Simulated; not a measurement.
**Phonon-limited resistivity of ordered AlNi**

How good a conductor is ordered AlNi when only phonons scatter, and how much computing does the answer need?

Method: DFT PBEsol, scalar-relativistic, plane waves, PAW.

The structure was built from a prototype and need not be the compound's stable phase.

## Step 1: Set-up

It takes space group P4/mmm (No. 123, tetragonal). The conventional cell has a = 2.689 Å, b = 2.689 Å, c = 3.803 Å, α = 90.00°, β = 90.00°, γ = 90.00°. Al has 4 Al at 2.69 Å and 8 Ni at 2.69 Å nearest. Nearest to Ni lie 4 Ni at 2.69 Å and 8 Al at 2.69 Å. Farther neighbours are not listed.

## Step 2: Rough relaxation

The start is far from rest, so a relaxation with loose thresholds does the first part.

File input.yaml:

```yaml
crystal:
  lattice:
    - [2.68945, 0.0, 0.0]
    - [0.0, 2.68945, 0.0]
    - [0.0, 0.0, 3.80349]
  atoms:
    - { symbol: Al, position: [0.0, 0.0, 0.0], spin: 0.01 }
    - { symbol: Ni, position: [0.5, 0.5, 0.5], spin: 0.17 }
kpoints:
  mp_grid: { grid: [8, 8, 6] }
hamiltonian:
  xc: pbesol
scf:
  occupations: { method: gaussian, width: 0.1 }
output:
  forces: true
  stress: true
  eigenvalues: true
  populations: true
magnetization:
  spin_polarized: true
relax:
  adjacent_minimum: "off"
  f_tol: 0.05
  max_steps: 80
  cell: { stress_tol: 0.5 }
```

Started as:

```bash
$ dft run input.yaml --threads 4 --pin off --max-ram 8192MiB --backend cpu --events-out ev --progress --plain --runs-dir out
```

Numbers of over 12 decimals in the logs are rounded to 6 here.

The log of the run:

```text
The last accepted step is kept in <dir> (removed where the run ends without a failure and the disk answers)
Engine: dft, aarch64-unknown-linux-gnu
Pseudopotentials: kind: paw
Pseudopotential: Al, paw, valence charge 3, recommended cutoff 420 eV (normal), Al.paw
Pseudopotential: Ni, paw, valence charge 18, recommended cutoff 420 eV (normal), Ni.paw
Functional definition: PBEsol
  exchange = pbesol_x
  correlation = pbesol_c
Crystal: 2 atoms, lattice volume = 27.511 Å³
Basis set: ecut = 420 eV, 537 PW (Γ), exchange–correlation on 36×36×54 points (8 copies of the dense FFT grid, shifted against one another)
Bands: 15, of which v1, the nominal top of the filled ones, is band 11 counted from 1 (10 counted from 0)
Symmetry: 16 space group operations
Space group: P4/mmm (ITA 123), of the structure as read, at distance tolerance 3.0e-5 Å
Magnetic group: BNS 123.339 (UNI 999), of the structure as read, at distance tolerance 3.0e-5 Å
k-points: 60 of 384
Non-local potential: Al, projectors of the file, l = 0: 2, l = 1: 2, l = 2: 1
Non-local potential: Ni, projectors of the file, l = 0: 3, l = 1: 2, l = 2: 3, l = 3: 1
PAW form: soft (Blöchl's): semilocal exchange-correlation on the pseudo side does not see the compensation charge
PAW frozen core: Al, regenerated for the run's functional, and the local potential with it (the file was generated under x = pbe(κ = 0.804, μ = 0.219515), c = pbe(β = 0.066725))
PAW frozen core: Ni, regenerated for the run's functional, and the local potential with it (the file was generated under x = pbe(κ = 0.804, μ = 0.219515), c = pbe(β = 0.066725))
PAW one-centre angular grid: Al, 110 points (default); XC on 64 Gauss nodes
PAW one-centre angular grid: Ni, 590 points (default); XC on 64 Gauss nodes
Initial density: superposition of atomic densities (chi_scale 0.1, normalization cell)
Starting moments: Σ|m| = 0.18 μB on 2 of 2 sites
Initial wavefunctions: pseudopotential atomic-orbital guess
Functional: x = pbesol(κ = 0.804, μ = 0.123457), c = pbesol(β = 0.046)
iter 1 solved again at ethr=1.59e-3 eV; its pass at ethr=3.10e-3 eV (dr2=3.35e-1 eV) is discarded
SCF iter   1: F=—  HF=-6328.256886 eV  |F-HF|=—  |Δ(HF+E_count)|=         —  Δρ=2.00e-2 (↑1.94e-2 ↓2.00e-2)  dr2=3.35e-1  dr2_m=1.91e-3  M=0.121 μB ∫|m|=0.140 μB  β_m=0.30  ethr=1.59e-3  ⟨swp⟩=1.0  Hψ=10871  notcnv=0
Mixer restart at iter 1: flushing history
preconditioner: auto → none  [metal: Δε(μ)=0.028 eV  Ē_g=8.328 eV  σ=0.100 eV  W_gap=0.15  n_scr=6 (ndim 8)  ℏωp=25.5 eV  f_vac=0.000  D(μ)=1.36/eV (n_scr^D=14)  sad-step TF]
SCF iter   2: F=—  HF=-6328.937787 eV  |F-HF|=—  |Δ(HF+E_count)|=   6.81e-1  Δρ=2.07e-2 (↑1.72e-2 ↓2.07e-2)  dr2=4.87e-1  dr2_m=1.62e-3  M=0.113 μB ∫|m|=0.136 μB  β_m=0.27  ethr=1.59e-3  ⟨swp⟩=2.0  Hψ=2270  notcnv=0
SCF iter   3: F=—  HF=-6329.556251 eV  |F-HF|=—  |Δ(HF+E_count)|=   6.18e-1  Δρ=9.07e-3 (↑9.07e-3 ↓8.92e-3)  dr2=7.33e-2  dr2_m=1.34e-3  M=0.106 μB ∫|m|=0.131 μB  β_m=0.33  ethr=1.59e-3  ⟨swp⟩=2.6  Hψ=3244  notcnv=0  defer=14
SCF iter   4: F=—  HF=-6330.227001 eV  |F-HF|=—  |Δ(HF+E_count)|=         —  Δρ=1.19e-2 (↑3.45e-3 ↓1.19e-2)  dr2=2.28e-2  dr2_m=1.28e-2  M=0.044 μB ∫|m|=0.063 μB  β_m=0.38  ethr=3.49e-4  ⟨swp⟩=2.0  Hψ=3250  notcnv=0  defer=25
Mixer restart at iter 4: flushing history
SCF iter   5: F=—  HF=-6330.290979 eV  |F-HF|=—  |Δ(HF+E_count)|=   6.40e-2  Δρ=6.22e-3 (↑6.22e-3 ↓5.12e-3)  dr2=1.84e-3  dr2_m=7.45e-3  M=0.037 μB ∫|m|=0.053 μB  β_m=0.51  ethr=1.08e-4  ⟨swp⟩=2.1  Hψ=3000  notcnv=0  defer=25
SCF iter   6: F=—  HF=-6330.320353 eV  |F-HF|=—  |Δ(HF+E_count)|=   2.94e-2  Δρ=1.19e-2 (↑4.31e-3 ↓1.19e-2)  dr2=5.02e-2  dr2_m=3.75e-3  M=0.025 μB ∫|m|=0.037 μB  β_m=0.47  ethr=8.77e-6  ⟨swp⟩=2.0  Hψ=3920  notcnv=0  defer=25
SCF iter   7: F=—  HF=-6330.336403 eV  |F-HF|=—  |Δ(HF+E_count)|=   1.60e-2  Δρ=1.72e-3 (↑1.72e-3 ↓7.02e-4)  dr2=5.59e-4  dr2_m=2.37e-4  M=0.011 μB ∫|m|=0.017 μB  β_m=0.68  ethr=8.77e-6  ⟨swp⟩=2.3  Hψ=3828  notcnv=0  defer=24
SCF iter   8: F=—  HF=-6330.336657 eV  |F-HF|=—  |Δ(HF+E_count)|=   2.54e-4  Δρ=1.10e-3 (↑1.10e-3 ↓2.31e-4)  dr2=3.52e-4  dr2_m=5.13e-5  M=0.005 μB ∫|m|=0.007 μB  β_m=0.84  ethr=2.66e-6  ⟨swp⟩=1.0  Hψ=2569  notcnv=0  defer=24
SCF iter   9: F=—  HF=-6330.336837 eV  |F-HF|=—  |Δ(HF+E_count)|=   1.81e-4  Δρ=8.70e-4 (↑8.70e-4 ↓6.23e-4)  dr2=3.96e-4  dr2_m=3.94e-6  M=0.001 μB ∫|m|=0.002 μB  β_m=0.92  ethr=1.68e-6  ⟨swp⟩=1.0  Hψ=1800  notcnv=0  defer=24
SCF iter  10: F=—  HF=-6330.336826 eV  |F-HF|=—  |Δ(HF+E_count)|=   1.11e-5  Δρ=1.12e-4 (↑1.05e-4 ↓1.12e-4)  dr2=1.74e-5  dr2_m=4.15e-9  M=-0.000 μB ∫|m|=0.000 μB  β_m=0.76  ethr=1.68e-6  ⟨swp⟩=2.1  Hψ=2325  notcnv=0  defer=24
SCF iter  11: F=—  HF=-6330.336824 eV  |F-HF|=—  |Δ(HF+E_count)|=   1.88e-6  Δρ=2.29e-5 (↑1.44e-5 ↓2.29e-5)  dr2=3.09e-7  dr2_m=4.89e-9  M=-0.000 μB ∫|m|=0.000 μB  β_m=0.85  ethr=8.26e-8  ⟨swp⟩=2.0  Hψ=2245  notcnv=0  defer=24
SCF iter  12: F=—  HF=-6330.336825 eV  |F-HF|=—  |Δ(HF+E_count)|=   2.04e-7  Δρ=7.65e-6 (↑6.84e-6 ↓7.65e-6)  dr2=4.51e-8  dr2_m=4.73e-11  M=-0.000 μB ∫|m|=0.000 μB  β_m=0.92  ethr=1.47e-9  ⟨swp⟩=2.2  Hψ=2532  notcnv=0  defer=24
SCF iter  13: F=—  HF=-6330.336825 eV  |F-HF|=—  |Δ(HF+E_count)|=   6.51e-9  Δρ=1.06e-6 (↑1.06e-6 ↓9.81e-7)  dr2=8.51e-10  dr2_m=5.14e-13  M=-0.000 μB ∫|m|=0.000 μB  β_m=0.80  ethr=2.15e-10  ⟨swp⟩=2.0  Hψ=2512  notcnv=0  defer=24
SCF iter  14: F=-6330.336825 eV  HF=-6330.336825 eV  |F-HF|=1.00e-10  |Δ(HF+E_count)|=  8.00e-11  Δρ=3.56e-7 (↑3.56e-7 ↓3.56e-7)  dr2=1.10e-10  dr2_m=9.09e-15  M=0.000 μB ∫|m|=0.000 μB  ethr=4.05e-12  ⟨swp⟩=2.4  Hψ=5507  notcnv=0
WARN: the starting moments were not kept: the SCF closed with an absolute magnetisation of 8.2e-8 μB, where they sum to 0.18 μB in size (2 sites). That is at most 0.1 of that sum. Measured as dr2_m measures the in/out step, that magnetisation stands 2.4e-15 eV from none, at or under the dr2_threshold of 1.0e-7 eV: it is no larger than a step whose dr2_m would equal this threshold. The system may hold no moment; this  [...]
SCF 1 converged in 14 iterations: F = -6330.336825 eV  dr2 = 1.10e-10
  greatest PAW one-centre occupation: 1.001 electrons in one spin orbital (limit 2), on the Ni atom at site 1 (counted from 0), in its partial waves of l = 1
relax step   1: F+E_penalty+E_count = -6330.33682467 eV  Δ(F+E_penalty+E_count) = +0.000e0 eV  max|allowed force component| = 2.561e-29 eV/Å  Δτ_max = 0.0000 Å  P = -17.412 GPa  Ω = 27.511 Å³  (14 SCF iters, dr2 threshold 1.00e-7 eV, accepted)
Crystal: 2 atoms, lattice volume = 25.493 Å³
[...]
relax step   6: F+E_penalty+E_count = -6330.82314981 eV  Δ(F+E_penalty+E_count) = -7.441e-3 eV  max|allowed force component| = 3.008e-30 eV/Å  Δτ_max = 0.0000 Å  P = +0.126 GPa  Ω = 23.503 Å³  energy of the carried Pulay correction = +1.448e-3 eV  (10 SCF iters, dr2 threshold 2.00e-7 eV, accepted)
relax step   7: F+E_penalty+E_count = -6330.84673996 eV  Δ(F+E_penalty+E_count) = -2.359e-2 eV  max|allowed force component| = 6.853e-30 eV/Å  Δτ_max = 0.0000 Å  P = -3.021 GPa  Ω = 23.840 Å³  energy of the carried Pulay correction = +1.334e-3 eV  (8 SCF iters, dr2 threshold 2.00e-7 eV, accepted)
relax step   8: F+E_penalty+E_count = -6330.79954462 eV  Δ(F+E_penalty+E_count) = +4.720e-2 eV  max|allowed force component| = 1.479e-31 eV/Å  Δτ_max = 0.0000 Å  P = -0.537 GPa  Ω = 23.543 Å³  energy of the carried Pulay correction = +1.457e-3 eV  (9 SCF iters, dr2 threshold 2.00e-7 eV, rejected (line search))
relax step   9: F+E_penalty+E_count = -6330.85265322 eV  Δ(F+E_penalty+E_count) = -5.913e-3 eV  max|allowed force component| = 1.420e-29 eV/Å  Δτ_max = 0.0000 Å  P = +0.040 GPa  Ω = 23.408 Å³  energy of the carried Pulay correction = +1.498e-3 eV  (9 SCF iters, accepted)
relax step  10: F+E_penalty+E_count = -6330.85318416 eV  Δ(F+E_penalty+E_count) = -5.309e-4 eV  max|allowed force component| = 2.431e-29 eV/Å  Δτ_max = 0.0000 Å  P = -0.157 GPa  Ω = 23.431 Å³  energy of the carried Pulay correction = +1.491e-3 eV  (7 SCF iters, dr2 threshold 2.00e-7 eV, accepted)
relax step  11: F+E_penalty+E_count = -6330.85352293 eV  Δ(F+E_penalty+E_count) = -3.388e-4 eV  max|allowed force component| = 2.958e-31 eV/Å  Δτ_max = 0.0000 Å  P = +0.100 GPa  Ω = 23.397 Å³  energy of the carried Pulay correction = +1.503e-3 eV  (7 SCF iters, dr2 threshold 2.00e-7 eV, accepted)
relax step  12: F+E_penalty+E_count = -6330.85623685 eV  Δ(F+E_penalty+E_count) = -2.714e-3 eV  max|allowed force component| = 0.000e0 eV/Å  Δτ_max = 0.0000 Å  P = +0.376 GPa  Ω = 23.397 Å³  stress off target by 6.33e-1 GPa  SCF on the basis re-selected at this cell (its energy is not comparable with the rows above)  (9 SCF iters)
relax step  13: F+E_penalty+E_count = -6330.85645710 eV  Δ(F+E_penalty+E_count) = -2.203e-4 eV  max|allowed force component| = 1.252e-29 eV/Å  Δτ_max = 0.0000 Å  P = +0.012 GPa  Ω = 23.448 Å³  energy of the carried Pulay correction = -1.840e-5 eV  (7 SCF iters, dr2 threshold 2.00e-7 eV, accepted)
iter 1 solved again at ethr=1.28e-9 eV; its pass at ethr=3.10e-3 eV (dr2=2.69e-7 eV) is discarded
SCF iter   1: F=—  HF=-6330.856477 eV  |F-HF|=—  |Δ(HF+E_count)|=         —  Δρ=3.63e-6 (↑3.63e-6 ↓3.54e-6)  dr2=4.19e-9  dr2_m=1.49e-12  M=0.000 μB ∫|m|=0.000 μB  β_m=0.65  ethr=1.28e-9  ⟨swp⟩=3.7  Hψ=14241  notcnv=0
preconditioner: auto → none  [metal: Δε(μ)=0.054 eV  Ē_g=9.819 eV  σ=0.100 eV  W_gap=0.30  n_scr=0 (ndim 8)  ℏωp=27.6 eV  f_vac=0.000  D(μ)=1.27/eV (n_scr^D=18)]
SCF iter   2: F=—  HF=-6330.856477 eV  |F-HF|=—  |Δ(HF+E_count)|=   1.35e-8  Δρ=3.93e-6 (↑3.87e-6 ↓3.93e-6)  dr2=7.95e-9  dr2_m=4.20e-13  M=0.000 μB ∫|m|=0.000 μB  β_m=0.30  ethr=2.00e-11  ⟨swp⟩=2.0  Hψ=3072  notcnv=0
SCF iter   3: F=—  HF=-6330.856477 eV  |F-HF|=—  |Δ(HF+E_count)|=   5.86e-9  Δρ=1.39e-6 (↑1.39e-6 ↓1.34e-6)  dr2=4.28e-10  dr2_m=5.78e-13  M=0.000 μB ∫|m|=0.000 μB  β_m=0.44  ethr=2.00e-11  ⟨swp⟩=2.0  Hψ=2932  notcnv=0
SCF iter   4: F=—  HF=-6330.856477 eV  |F-HF|=—  |Δ(HF+E_count)|=   4.95e-9  Δρ=7.45e-7 (↑7.45e-7 ↓7.12e-7)  dr2=3.80e-10  dr2_m=7.37e-14  M=0.000 μB ∫|m|=0.000 μB  β_m=0.72  ethr=2.04e-12  ⟨swp⟩=2.2  Hψ=2704  notcnv=0
SCF iter   5: F=-6330.856477 eV  HF=-6330.856477 eV  |F-HF|=1.61e-9  |Δ(HF+E_count)|=   2.06e-9  Δρ=1.62e-6 (↑1.62e-6 ↓1.61e-6)  dr2=1.77e-9  dr2_m=3.38e-16  M=0.000 μB ∫|m|=0.000 μB  ethr=1.81e-12  ⟨swp⟩=2.0  Hψ=5538  notcnv=0
the starting moments were not kept: the SCF closed with an absolute magnetisation of 9.3e-9 μB, where they sum to 0.18 μB in size (2 sites). That is at most 0.1 of that sum. Measured as dr2_m measures the in/out step, that magnetisation stands 2.2e-16 eV from none, at or under the dr2_threshold of 2.0e-9 eV: it is no larger than a step whose dr2_m would equal this threshold.
SCF 14 converged in 5 iterations: F = -6330.856477 eV  dr2 = 1.77e-9
relax step  14: F+E_penalty+E_count = -6330.85647653 eV  Δ(F+E_penalty+E_count) = -1.943e-5 eV  max|allowed force component| = 1.745e-29 eV/Å  Δτ_max = 0.0000 Å  P = +0.014 GPa  Ω = 23.448 Å³  stress off target by 2.73e-2 GPa  SCF on the basis re-selected at this cell (its energy is not comparable with the rows above)  (5 SCF iters)
basis re-selected at this cell: Δ(F+E_penalty+E_count) = -1.943e-5 eV, ΔP = +0.002 GPa vs the last step (what re-selecting the basis moved, of the pressure what is left beyond the Pulay correction that the steps carried, after the strain that the cell walked since its last selection, with what the two solves' SCF thresholds leave and, on support functions, any second-order correction that the steps lacked; it is no m [...]
SCF converged after 5 iterations
Magnetization: 0.0000 μB (10.5000 up, 10.5000 down)
Absolute magnetization: 0.0000 μB (∫|ρ↑−ρ↓|, with the PAW one-centre terms)
Spin contamination: 0.0000 ħ² per cell (⟨S²⟩ above its minimum at these occupations)
Per-site moments (μB) at R_I (Å): [(3.5362627888252125e-10, 1.022852), (7.741401268915954e-9, 1.022852)]
Free energy (F): -6330.856477 eV
Harris-Foulkes:  -6330.856477 eV  (|F-HF|=1.61e-9)
Internal energy: -6330.850130 eV  (E = F + TS)
E sigma→0 (E₀):  -6330.853303 eV
Entropy (-TS):   -0.006346 eV (-3.173 meV/atom)
Fermi energy:    14.172050 eV
--- Per-component energies (eV) ---
  E_band       = -331.734086
  E_kinetic    = 312.106103
  E_local      = -4420.449238  (includes V_loc(G=0)·N_el)
  E_nonlocal   = 648.579464
  E_hartree    = 1900.915735
  E_xc         = -125.921661
  E_vxc        = -141.160231  (∫ρ·V_xc dr)
  E_paw        = -2052.686684  (= ΣΔE_a)
  E_vpaw       = -532.645825  (= ΣTr[D̂ρ^β])
  E_aug_tail   = 0.000472  (compensation charges beyond the density's cutoff)
  E_ewald      = -2593.610750
  E_core_change = 0.216428  (= ΣΔE_core)
  E_smearing   = -0.006346  (= −TS)
  E_closure    = 0.000000  (closes the sum)
  Σ components = -6330.856477   (vs F -6330.856477, Δ=0.00e0)
--- Forces (eV/Å), atoms counted from 1 ---
  atom   1  Al    -0.00000000     0.00000000     0.00000000
  atom   2  Ni     0.00000000     0.00000000     0.00000000
  max |Σ_I F_I| component: 3.45e-29 eV/Å
--- Stress (GPa, compression-positive) ---
        0.027284      -0.000000      -0.000000
       -0.000000       0.027284      -0.000000
       -0.000000      -0.000000      -0.012136
  P = ⅓ Tr σ = 0.0141 GPa (0.141 kbar)
--- Band table (eV; the first three rows and the last of 120) ---
  k-point 0 ↑: bands = [... 7 lower, 12.5481, 12.6454, 12.6454, 19.2582, 19.2582, 20.7561, 22.2062, 22.4451]
  k-point 1 ↑: bands = [... 7 lower, 12.4000, 12.4000, 12.5773, 17.2184, 19.9660, 19.9660, 22.2559, 24.8108]
  k-point 2 ↑: bands = [... 7 lower, 11.9793, 11.9793, 12.6364, 14.3208, 21.7932, 21.7932, 22.3842, 26.6026]
  k-point 59 ↓: bands = [... 7 lower, 13.1566, 13.2112, 16.1087, 16.1087, 16.1662, 18.0804, 18.4738, 18.8949]
--- Relaxed structure (12 steps of the walk, 11 accepted, 2 SCFs on fresh bases) ---
  F+E_penalty+E_count = -6330.85647653 eV   max|allowed force component| = 1.745e-29 eV/Å   (the final SCF, on the basis selected at the relaxed cell)
  cell:  # Å, volume = 23.4477 Å³
    - [2.901246, 0, 0.0]
    - [0, 2.901246, 0.0]
    - [0.0, 0.0, 2.785684]
  atoms:
    - { symbol: Al, position: [0, 0, 0.0] }
    - { symbol: Ni, position: [0.5, 0.500000, 0.5] }
--- Löwdin populations: 2 sites ---
  site symbol       q [e]    m [muB]
     0     Al      3.2903     0.0000
     1     Ni     17.5242     0.0000
  spilling = 0.008830 (of n_electrons = 21.000000)
```

It took 28 s on 4 threads of Arm Neoverse N1, shared host; peak memory 0.33 GiB; 99 s of CPU time.

The steps of the relaxation:

```csv
step,energy less that of the first step (eV),largest force component (eV/Å),pressure (GPa),volume (Å³)
1,0.0000,0.0000,-17.41,27.51
2,-0.2412,0.0000,-10.08,25.49
3,-0.3666,0.0000,-2.24,24.02
4,-0.4282,0.0000,2.67,23.23
5,-0.4789,0.0000,2.67,23.18
6,-0.4863,0.0000,0.13,23.50
7,-0.5099,0.0000,-3.02,23.84
8,-0.4627,0.0000,-0.54,23.54
9,-0.5158,0.0000,0.04,23.41
10,-0.5164,0.0000,-0.16,23.43
11,-0.5167,0.0000,0.10,23.40
12*,-0.5194,0.0000,0.38,23.40
13,-0.5196,0.0000,0.01,23.45
14*,-0.5197,0.0000,0.01,23.45
```

Relaxation steps marked * repeat the geometry before them on a plane-wave basis chosen anew for their cell, so energy and pressure can jump there. Relaxation step 8 was tried and not accepted.

Forces are held to the 16 operations that the run works with; a distortion that breaks them can't arise in this run.

| cell as run | before | after | change |
| --- | --- | --- | --- |
| a (Å) | 2.689 | 2.901 | +7.9 % |
| b (Å) | 2.689 | 2.901 | +7.9 % |
| c (Å) | 3.803 | 2.786 | -26.8 % |
| volume (Å³/atom) | 13.76 | 11.72 | -14.8 % |

Final coordinates:

```
Al Ni
1.0
     2.90125    0.00000    0.00000
     0.00000    2.90125    0.00000
     0.00000    0.00000    2.78568
Al Ni
1 1
Direct
  0.00000 0.00000 0.00000
  0.50000 0.50000 0.50000
```

Numbers from this step:

```
pressure          : 0.01414 GPa
volume per atom   : 11.72 Å³
metallic on mesh  : yes
gap on the k-mesh : 0 eV
```

The largest force is now zero by symmetry and the largest stress component 0.027 GPa.

## Step 3: Relaxing cell and atoms

Lattice constant and positions set the bands and the force constants, so the cell is relaxed first.

File input.yaml:

```yaml
crystal:
  lattice:
    - [2.9012458438, 0.0, 0.0]
    - [0.0, 2.9012458438, 0.0]
    - [0.0, 0.0, 2.7856839034]
  atoms:
    - { symbol: Al, position: [0.0, 0.0, 0.0] }
    - { symbol: Ni, position: [0.5, 0.5, 0.5] }
kpoints:
  mp_grid: { grid: [10, 10, 10] }
hamiltonian:
  xc: pbesol
scf:
  occupations: { method: gaussian, width: 0.1 }
output:
  forces: true
  stress: true
  eigenvalues: true
relax:
  adjacent_minimum: "off"
  f_tol: 0.005
  max_steps: 80
  cell: { stress_tol: 0.05 }
```

The log of the run:

```text
[the first part of the log is left out]
  E_xc         = -125.926614
  E_vxc        = -141.166947  (∫ρ·V_xc dr)
  E_paw        = -2052.788368  (= ΣΔE_a)
  E_vpaw       = -532.835665  (= ΣTr[D̂ρ^β])
  E_aug_tail   = 0.000388  (compensation charges beyond the density's cutoff)
  E_ewald      = -2595.089274
  E_core_change = 0.216428  (= ΣΔE_core)
  E_smearing   = -0.002960  (= −TS)
  E_closure    = -0.000000  (closes the sum)
  Σ components = -6330.870180   (vs F -6330.870180, Δ=0.00e0)
[...]
--- Stress (GPa, compression-positive) ---
       -0.001673       0.000000      -0.000000
        0.000000      -0.001673       0.000000
       -0.000000       0.000000       0.002095
  P = ⅓ Tr σ = -0.0004 GPa (-0.004 kbar)
--- Band table (eV; the first three rows and the last of 126) ---
[...]
--- Relaxed structure (5 steps of the walk, 5 accepted, 2 SCFs on fresh bases) ---
[...]
cell:  # Å, volume = 23.4329 Å³
    - [2.861627, 0, 0]
    - [0, 2.861627, 0]
    - [0, 0, 2.861546]
  atoms:
    - { symbol: Al, position: [0, 0, 0] }
    - { symbol: Ni, position: [0.5, 0.5, 0.500000] }
```

The job ended after 8.6 s (4 threads; peak memory 0.35 GiB).

Relaxation path:

```csv
step,energy less that of the first step (eV),largest force component (eV/Å),pressure (GPa),volume (Å³)
1,0.0000,0.0000,0.05,23.45
2,-0.0089,0.0000,-0.06,23.45
3,-0.0112,0.0000,0.09,23.42
4,-0.0112,0.0000,0.02,23.43
5,-0.0113,0.0000,0.03,23.43
6,-0.0113,0.0000,0.00,23.43
7,-0.0113,0.0000,0.00,23.43
```

The log counts 2 steps on a newly chosen plane-wave basis, not all of them marked here; energy and pressure can jump at such steps.

```
     cell as run  before  after  change
           a (Å)   2.901  2.862  -1.4 %
           b (Å)   2.901  2.862  -1.4 %
           c (Å)   2.786  2.862  +2.7 %
volume (Å³/atom)   11.72  11.72  -0.1 %
```

The relaxed structure:

```
Al Ni
1.0
     2.86163    0.00000    0.00000
     0.00000    2.86163    0.00000
     0.00000    0.00000    2.86155
Al Ni
1 1
Direct
  0.00000 0.00000 0.00000
  0.50000 0.50000 0.50000
```

This step gave:

```
pressure : -4.17e-4 GPa
```

The largest force is now zero by symmetry and the largest stress component 0.0021 GPa.

## Step 4: Tight relaxation

No force is left; the cell is relaxed once more with another smearing and tight thresholds.

input.yaml, the sections that differ from step 3:

```yaml
crystal:
  lattice:
    - [2.861626552, 0.0, 0.0]
    - [0.0, 2.861626552, 0.0]
    - [0.0, 0.0, 2.8615463737]
  atoms:
    - { symbol: Al, position: [0.0, 0.0, 0.0] }
    - { symbol: Ni, position: [0.5, 0.5, 0.5] }
scf:
  occupations: { method: methfessel_paxton, width: 0.2 }
relax:
  adjacent_minimum: "off"
  f_tol: 0.001
  max_steps: 60
  cell: { stress_tol: 0.01 }
# kpoints, hamiltonian, output: as in step 3
```

The log of the run:

```text
[the first part of the log is left out]
  E_xc         = -125.928062
  E_vxc        = -141.168863  (∫ρ·V_xc dr)
  E_paw        = -2052.797561  (= ΣΔE_a)
  E_vpaw       = -532.853417  (= ΣTr[D̂ρ^β])
  E_aug_tail   = 0.000387  (compensation charges beyond the density's cutoff)
  E_ewald      = -2595.144469
  E_core_change = 0.216428  (= ΣΔE_core)
  E_smearing   = 0.002059  (= −TS)
  E_closure    = -0.000000  (closes the sum)
  Σ components = -6330.868233   (vs F -6330.868233, Δ=0.00e0)
[...]
--- Stress (GPa, compression-positive) ---
       -0.008238       0.000000      -0.000000
        0.000000      -0.008238       0.000000
       -0.000000       0.000000      -0.006717
  P = ⅓ Tr σ = -0.0077 GPa (-0.077 kbar)
--- Band table (eV; the first three rows and the last of 126) ---
[...]
--- Relaxed structure (2 steps of the walk, 2 accepted, 1 SCFs on fresh bases) ---
[...]
cell:  # Å, volume = 23.4314 Å³
    - [2.861549, 0, 0]
    - [0, 2.861549, 0]
    - [0, 0, 2.861518]
  atoms:
    - { symbol: Al, position: [0, 0, 0] }
    - { symbol: Ni, position: [0.5, 0.5, 0.500000] }
```

The job ended after 4 s (4 threads; peak memory 0.34 GiB).

Little changed from the start: no atom moved by 0.005 Å and no cell edge by 0.1 %.

Numbers from this step:

| Property | Result |
| --- | --- |
| pressure | -0.007731 GPa |

The largest force is now zero by symmetry and the largest stress component 0.0082 GPa, small enough for phonons.

[end of part 1 of 3]

[Logs are printed without paths, hosts, clocks, repeated set-up lines and the standing remarks that a program may print on its own settings, such as how far it seeks lower states.]

[Hosts, paths, dates, database ids (printed as entryN), source tags and the programs' standing remarks are cut or masked in the printed files.]
